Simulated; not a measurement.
**Gap series from Pd(111) / 4.75 Å vacuum / Pd(111)**

The current across several gaps between the same faces, first Pd(111) / 4.75 Å vacuum / Pd(111).

Method: plane-wave DFT, LDA, PAW files; density and current solved under bias between two reservoirs (Landauer), atoms on ideal sites; PAW set soft_1.

Most raw output is cut from this account.

### Step 1. Starting point

The cell holds 22 atoms: 22 Pd. Cell: a = 2.751 Å, b = 2.751 Å, c = 63.666 Å, α = 90.0°, β = 90.0°, γ = 120.0°. It derives from Pd. Regions: left lead, 11 atoms (11 Pd); right lead, 11 atoms (11 Pd). Vacuum lies along c.

### Step 2. The sweep at 4.75 Å

The density is solved on a 8×8 mesh with one point along the slab's normal, since vacuum closes the cell; the transmission takes a finer 18×18 mesh, because tunnelling weighs small parts of the zone. The current is taken at 300 K, and the energy step of 0.036 eV resolves that Fermi function; the density is filled with the wider smearing of 0.1 eV, which the coarser mesh needs. The outer part of each lead acts as a reservoir.

input.yaml reads:

```yaml
crystal:
  lattice:
    - [2.7505039575, 0.0, 0.0]
    - [-1.3752519787, 2.3820063004, 0.0]
    - [0.0, 0.0, 63.6655415419]
  atoms:
    - { symbol: Pd, position: [0.0, 0.0, 0.109949587] }
    - { symbol: Pd, position: [0.3333333333, 0.6666666667, 0.1452241959] }
    - { symbol: Pd, position: [0.6666666667, 0.3333333333, 0.1804988048] }
    - { symbol: Pd, position: [0.0, 0.0, 0.2157734137] }
    - { symbol: Pd, position: [0.3333333333, 0.6666666667, 0.2510480225] }
    - { symbol: Pd, position: [0.6666666667, 0.3333333333, 0.2863226314] }
    - { symbol: Pd, position: [0.0, 0.0, 0.3215972403] }
    - { symbol: Pd, position: [0.3333333333, 0.6666666667, 0.3568718492] }
    - { symbol: Pd, position: [0.6666666667, 0.3333333333, 0.3921464581] }
    - { symbol: Pd, position: [0.0, 0.0, 0.427421067] }
    - { symbol: Pd, position: [0.3333333333, 0.6666666667, 0.4626956758] }
    - { symbol: Pd, position: [0.0, 0.0, 0.5373043242] }
    - { symbol: Pd, position: [0.3333333333, 0.6666666667, 0.572578933] }
    - { symbol: Pd, position: [0.6666666667, 0.3333333333, 0.6078535419] }
    - { symbol: Pd, position: [0.0, 0.0, 0.6431281508] }
    - { symbol: Pd, position: [0.3333333333, 0.6666666667, 0.6784027597] }
    - { symbol: Pd, position: [0.6666666667, 0.3333333333, 0.7136773686] }
    - { symbol: Pd, position: [0.0, 0.0, 0.7489519775] }
    - { symbol: Pd, position: [0.3333333333, 0.6666666667, 0.7842265863] }
    - { symbol: Pd, position: [0.6666666667, 0.3333333333, 0.8195011952] }
    - { symbol: Pd, position: [0.0, 0.0, 0.8547758041] }
    - { symbol: Pd, position: [0.3333333333, 0.6666666667, 0.890050413] }
kpoints:
  mp_grid: { grid: [8, 8, 1] }
hamiltonian:
  xc: lda
  pseudopotentials: { kind: paw, paw: { folder: soft_1 }, xc_functional: pbe }
scf:
  occupations: { method: fermi_dirac, width: 0.1 }
  max_iter: 80
output:
  current_voltage:
    leads: [[4, 5], [15, 16]]
    bias: [0.6]
    kmesh: [18, 18]
    de: 0.036
    electrode_ends: [10, 11]
  write_potential: true
  write_density: true
  volumetric_format: npy
  elf: true
```

Launch:

```bash
$ dft run input.yaml --threads 4 --pin off --max-ram 15360MiB --backend cpu --events-out ev --progress --plain --runs-dir out
```

Elapsed: 3.8 min, on 4 threads of AMD EPYC 7R13 (Zen 3), shared host; peak memory 3.7 GiB; 13 min of CPU time.

This step gave:

```yaml
free_energy: -150578.9545 eV
energy_at_zero_smearing: -150578.2514 eV
fermi_energy: 13.79 eV
conductance_at_0_v: 8.02e13 S/m²
conductance_at_0_v_per_cell: 0.06781 G₀
current_at_0p6_v: 3.46e-6 A
voltage_drop_at_0p6_v: 0.5869 V
cell_area: 6.552 Å²
i_v_at_the_lowest_positive_bias_per_cell: 0.07449 G₀
```

Cell area 6.552 Å². The current through one cell, I by bias:

```
bias (V)  current through one cell, I (μA)
   0.000                                 0
   0.600                              3.46
```

Curves for up to five of the biases; the window between the two Fermi levels is ±V/2. Transmission per spin, zone mean against energy, zero at the mean Fermi level; read off at these points:

```
energy (eV)     0 V   0.6 V
     -0.576       -   0.105
     -0.504       -   0.109
     -0.468       -   0.101
     -0.396       -  0.0883
     -0.360       -  0.0786
     -0.288   0.104  0.0712
     -0.252   0.100  0.0745
     -0.180  0.0940  0.0793
     -0.144  0.0872  0.0813
     -0.072  0.0733  0.0769
     -0.036  0.0698  0.0729
      0.000  0.0666  0.0739
      0.036  0.0658  0.0724
      0.072  0.0642  0.0750
      0.144  0.0647  0.0713
      0.180  0.0651  0.0731
      0.252  0.0664  0.0694
      0.288  0.0672  0.0698
      0.360       -  0.0699
      0.396       -  0.0706
      0.468       -  0.0729
      0.504       -  0.0739
      0.576       -  0.0744
```

Open channels of the leads at 0 V, zone mean against energy, zero at the Fermi level:

```
energy (eV)  channels left  channels right
     -0.288           1.98            1.98
     -0.252           2.11            2.11
     -0.216           2.02            2.02
     -0.180           1.98            1.98
     -0.144           1.87            1.87
     -0.108           1.89            1.93
     -0.072           1.62            1.62
     -0.036           1.48            1.48
      0.000           1.37            1.37
      0.036           1.06            1.06
      0.072           1.00            1.00
      0.108          0.910           0.910
      0.144          0.910           0.910
      0.180          0.929           0.929
      0.216          0.651           0.651
      0.252          0.651           0.651
      0.288          0.522           0.522
```

The Hartree potential energy less that at 0 V, planar mean, 0.6 V by z:

z (Å), Hartree potential energy less that at 0 V, planar mean, 0.6 V (eV) and a bar from the least value:
```
      0.0      0.000 ###############
      2.5      0.138 ######################
      5.0      0.269 ############################
      7.5      0.299 ##############################
     10.0      0.299 ##############################
     12.5      0.297 ##############################
     15.0      0.295 ##############################
     17.5      0.293 ##############################
     20.0      0.294 ##############################
     22.5      0.296 ##############################
     25.0      0.297 ##############################
     27.5      0.296 ##############################
     30.0      0.290 ##############################
     32.5     -0.153 #######
     35.0     -0.286 #
     37.5     -0.291 
     40.0     -0.290 #
     42.5     -0.293 
     45.0     -0.296 
     47.5     -0.299 
     50.0     -0.300 
     52.5     -0.300 
     55.0     -0.301 
     57.5     -0.300 
     60.0     -0.201 #####
     62.5     -0.064 ############
```

ELF in the ca plane at fractional y = 0.667, with atoms of Pd within 0.2 Å of it. It is the smooth field of the valence electrons, not physical close to the nuclei.

Ten even steps from '0' (0.00) to '9' (0.44), each cell a mean:
```
86445887544444445888545788644444443210000000
86445887544444445888545788644445443210000000
75445676445787544676544576544677643210000000
54334444448989744454434444446999963210000000
44333444459757854444333444447965984210000000
44333444459757854444333444447965984210000000
44334444448989844444433444446988963210000000
65445665445787544566444566544688743210000000
```
Columns run along c (16.0 Å, from fractional 0.72 to 0.97 of the cell), rows up along a (2.8 Å). Atoms in or near the plane, at fractional coordinates: Pd at (0.78, 0.33), Pd at (0.89, 0.33).

Electrostatic potential energy in the ca plane at fractional y = 0.667, with atoms of Pd within 0.2 Å of it. With pseudopotentials it is smooth inside the atoms' cores, unlike the true potential.

Ten even steps from '0' (-42 eV) to '9' (19 eV), each cell a mean:
```
57897556899989998655898655799988999999999999
57898556899889998655898755799988999999999999
68998768998656898767899877899766799999999999
89999889986212689888999988998411489999999999
99999999983000489999999999996200169999999999
99999999983000489999999999996200169999999999
89999889985212689989999988997411379999999999
78998778998656899877899877899755799999999999
```
Columns run along c (16.0 Å, from fractional 0.72 to 0.97 of the cell; values clipped at the 3rd and 97th percentile), rows up along a (2.8 Å). Atoms in or near the plane, at fractional coordinates: Pd at (0.78, 0.33), Pd at (0.89, 0.33).

Valence density in the ca plane at fractional y = 0.667, with atoms of Pd within 0.2 Å of it. It is the smooth field of the valence electrons, not physical close to the nuclei.

Ten steps, logarithmic in the rise over the least value, from '0' (0 e/Å³) to '9' (14 e/Å³), each cell a mean:
```
54223554222222222455322455321222210000000000
54223554222222222455322455321222210000000000
43222443223454322344222344322355320000000000
22112222224787422222211222223688631000000000
21111122236999632221111122124899841000000000
21111222236999632221111122224899841000000000
22112222225787522222211222223688631000000000
43222443223454322343222344322455421000000000
```
Columns run along c (16.0 Å, from fractional 0.72 to 0.97 of the cell), rows up along a (2.8 Å). Atoms in or near the plane, at fractional coordinates: Pd at (0.78, 0.33), Pd at (0.89, 0.33).

I/V at 0.6 V is 0.07449 G0 per cell.

By hand: at 0.6 V the transmission averages 0.0742 per spin between −V/2 and V/2, so I ≈ G0 T V = 7.748×10⁻⁵ S × 0.0742 × 0.6 V = 3.5e-6 A, against 3.5e-6 A from the program's sum.

### Step 3. The sweep at 6.5 Å, gap 6.5 A, plane to plane

The electrodes are moved to 6.5 Å; the physical settings stay.

The cell differs from the one that the last finished run ended in (c 63.666 → 65.416 Å).

input.yaml reads:

```yaml
crystal:
  lattice:
    - [2.7505039575, 0.0, 0.0]
    - [-1.3752519787, 2.3820063004, 0.0]
    - [0.0, 0.0, 65.4155415419]
  atoms:
    - { symbol: Pd, position: [0.0, 0.0, 0.1070082099] }
    - { symbol: Pd, position: [0.3333333333, 0.6666666667, 0.1413391506] }
    - { symbol: Pd, position: [0.6666666667, 0.3333333333, 0.1756700913] }
    - { symbol: Pd, position: [0.0, 0.0, 0.210001032] }
    - { symbol: Pd, position: [0.3333333333, 0.6666666667, 0.2443319727] }
    - { symbol: Pd, position: [0.6666666667, 0.3333333333, 0.2786629134] }
    - { symbol: Pd, position: [0.0, 0.0, 0.3129938541] }
    - { symbol: Pd, position: [0.3333333333, 0.6666666667, 0.3473247948] }
    - { symbol: Pd, position: [0.6666666667, 0.3333333333, 0.3816557354] }
    - { symbol: Pd, position: [0.0, 0.0, 0.4159866761] }
    - { symbol: Pd, position: [0.3333333333, 0.6666666667, 0.4503176168] }
    - { symbol: Pd, position: [0.0, 0.0, 0.5496823832] }
    - { symbol: Pd, position: [0.3333333333, 0.6666666667, 0.5840133239] }
    - { symbol: Pd, position: [0.6666666667, 0.3333333333, 0.6183442646] }
    - { symbol: Pd, position: [0.0, 0.0, 0.6526752052] }
    - { symbol: Pd, position: [0.3333333333, 0.6666666667, 0.6870061459] }
    - { symbol: Pd, position: [0.6666666667, 0.3333333333, 0.7213370866] }
    - { symbol: Pd, position: [0.0, 0.0, 0.7556680273] }
    - { symbol: Pd, position: [0.3333333333, 0.6666666667, 0.789998968] }
    - { symbol: Pd, position: [0.6666666667, 0.3333333333, 0.8243299087] }
    - { symbol: Pd, position: [0.0, 0.0, 0.8586608494] }
    - { symbol: Pd, position: [0.3333333333, 0.6666666667, 0.8929917901] }
kpoints:
  mp_grid: { grid: [8, 8, 1] }
hamiltonian:
  xc: lda
  pseudopotentials: { kind: paw, paw: { folder: soft_1 }, xc_functional: pbe }
scf:
  occupations: { method: fermi_dirac, width: 0.1 }
  max_iter: 80
output:
  current_voltage:
    leads: [[4, 5], [15, 16]]
    bias: [0.6]
    kmesh: [18, 18]
    de: 0.036
    electrode_ends: [10, 11]
  write_potential: true
  write_density: true
  volumetric_format: npy
```

Elapsed: 3.9 min, on 4 threads; peak memory 3.4 GiB.

This step gave:

```
free energy                               : -150578.9063 eV
energy at zero smearing                   : -150578.2037 eV
Fermi energy                              : 13.28 eV
conductance at 0 V                        : 2.06e12 S/m²
conductance at 0 V per cell               : 0.001741 G₀
current at 0.6 V                          : 1.01e-7 A
voltage drop at 0.6 V                     : 0.5992 V
I/V at the lowest positive bias, per cell : 0.002168 G₀
```

Cell area 6.552 Å². Current through one cell, I against bias:

```
bias (V)  current through one cell, I (nA)
   0.000                                 0
   0.600                               101
```

I/V at 0.6 V is 0.002168 G0 per cell, against 0.07449 at 4.75 Å.

### Step 4. Gap of 3.25 Å, plane to plane

The gap changes to 3.25 Å.

The cell differs from the one that the last finished run ended in (c 65.416 → 62.166 Å).

input.yaml, the sections that differ from step 3:

```yaml
crystal:
  lattice:
    - [2.7505039575, 0.0, 0.0]
    - [-1.3752519787, 2.3820063004, 0.0]
    - [0.0, 0.0, 62.1655415419]
  atoms:
    - { symbol: Pd, position: [0.0, 0.0, 0.1126025741] }
    - { symbol: Pd, position: [0.3333333333, 0.6666666667, 0.1487283284] }
    - { symbol: Pd, position: [0.6666666667, 0.3333333333, 0.1848540827] }
    - { symbol: Pd, position: [0.0, 0.0, 0.2209798369] }
    - { symbol: Pd, position: [0.3333333333, 0.6666666667, 0.2571055912] }
    - { symbol: Pd, position: [0.6666666667, 0.3333333333, 0.2932313454] }
    - { symbol: Pd, position: [0.0, 0.0, 0.3293570997] }
    - { symbol: Pd, position: [0.3333333333, 0.6666666667, 0.3654828539] }
    - { symbol: Pd, position: [0.6666666667, 0.3333333333, 0.4016086082] }
    - { symbol: Pd, position: [0.0, 0.0, 0.4377343625] }
    - { symbol: Pd, position: [0.3333333333, 0.6666666667, 0.4738601167] }
    - { symbol: Pd, position: [0.0, 0.0, 0.5261398833] }
    - { symbol: Pd, position: [0.3333333333, 0.6666666667, 0.5622656375] }
    - { symbol: Pd, position: [0.6666666667, 0.3333333333, 0.5983913918] }
    - { symbol: Pd, position: [0.0, 0.0, 0.6345171461] }
    - { symbol: Pd, position: [0.3333333333, 0.6666666667, 0.6706429003] }
    - { symbol: Pd, position: [0.6666666667, 0.3333333333, 0.7067686546] }
    - { symbol: Pd, position: [0.0, 0.0, 0.7428944088] }
    - { symbol: Pd, position: [0.3333333333, 0.6666666667, 0.7790201631] }
    - { symbol: Pd, position: [0.6666666667, 0.3333333333, 0.8151459173] }
    - { symbol: Pd, position: [0.0, 0.0, 0.8512716716] }
    - { symbol: Pd, position: [0.3333333333, 0.6666666667, 0.8873974259] }
# kpoints, hamiltonian, scf, output: as in step 3
```

The job ended after 3.8 min (4 threads; peak memory 3.3 GiB; 13 min of CPU time).

Numbers from this step:

| Property | Result |
| --- | --- |
| free energy | -150579.4710 eV |
| energy at zero smearing | -150578.7692 eV |
| Fermi energy | 14.25 eV |
| conductance at 0 V | 6.03e14 S/m² |
| conductance at 0 V per cell | 0.5100 G₀ |
| current at 0.6 V | 2.07e-5 A |
| voltage drop at 0.6 V | 0.4997 V |
| I/V at the lowest positive bias, per cell | 0.4457 G₀ |

Cell area 6.552 Å². Current through one cell, I against bias:

```
bias (V)  current through one cell, I (μA)
   0.000                                 0
   0.600                              20.7
```

I/V at 0.6 V is 0.4457 G0 per cell, against 0.002168 at 6.5 Å.

By hand for the two widest gaps: β = ln(0.0745/0.00217) / (6.5 − 4.75) Å = 2.02 Å⁻¹, and ħ²β²/8m = 0.9525 eV Å² × β² = 3.89 eV.

### Step 5. All levels side by side

Times are for 4 threads of AMD EPYC 7R13 (Zen 3), shared host. Results by setting:

```
no.  gap (A, plane to plane)  I/V at the lowest positive bias, per cell (G₀)  current at 0.6 V (A)     time  memory (GiB)
  1                     3.25                                          0.4457               2.07e-5  3.8 min           3.3
  2                     4.75                                         0.07449               3.46e-6  3.8 min           3.7
  3                      6.5                                        0.002168               1.01e-7  3.9 min           3.4
```

The runs together. Transmission per spin at 0 V, zone mean against energy, zero at the Fermi level:

```
energy (eV)   3.25    4.75      6.5
     -0.288  0.922   0.104  0.00244
     -0.252  0.897   0.100  0.00230
     -0.216  0.864   0.101  0.00230
     -0.180  0.813  0.0940  0.00213
     -0.144  0.747  0.0872  0.00206
     -0.108  0.697  0.0874  0.00215
     -0.072  0.639  0.0733  0.00172
     -0.036  0.588  0.0698  0.00172
      0.000  0.488  0.0666  0.00172
      0.036  0.450  0.0658  0.00174
      0.072  0.399  0.0642  0.00176
      0.108  0.373  0.0642  0.00180
      0.144  0.368  0.0647  0.00184
      0.180  0.366  0.0651  0.00188
      0.216  0.361  0.0658  0.00194
      0.252  0.359  0.0664  0.00199
      0.288  0.358  0.0672  0.00205
```

### Step 6. Outcome

| Item | Value |
| --- | --- |
| I/V at 0.6 V, gap 3.25 Å | 0.4457 G0 per cell |
| I/V at 0.6 V, gap 4.75 Å | 0.07449 G0 per cell |
| I/V at 0.6 V, gap 6.5 Å | 0.002168 G0 per cell |
| decay constant β over all gaps | 1.65 Å⁻¹ |
| decay constant β between the two widest gaps | 2.02 Å⁻¹ |
| apparent barrier ħ²β²/8m from the widest gaps | 3.89 eV |

Between the two widest gaps the current (at 0.6 V) falls by a factor of 7.5 per ångström (β = 2.0 Å⁻¹), an apparent barrier of 3.9 eV. The gaps are counted from plane to plane of nuclei. Over all gaps β is 1.6 Å⁻¹, lower, since the current saturates towards contact (0.45 G0 per cell at 3.25 Å). An apparent barrier under the work function is expected while the two surface potentials overlap. At 0.6 V the share of the bias that falls between the cuts in the two leads rises from 83 % at 3.25 Å to 99.9 % at 6.5 Å. On every other k-point the current at 6.5 Å differs by up to 14 % (at 0.6 V), so the mesh isn't converged.

[Logs are printed without paths, hosts, clocks, repeated set-up lines and the standing remarks that a program may print on its own settings, such as how far it seeks lower states.]

[Hosts, paths, dates, database ids (printed as entryN), source tags and the programs' standing remarks are cut or masked in the printed files.]
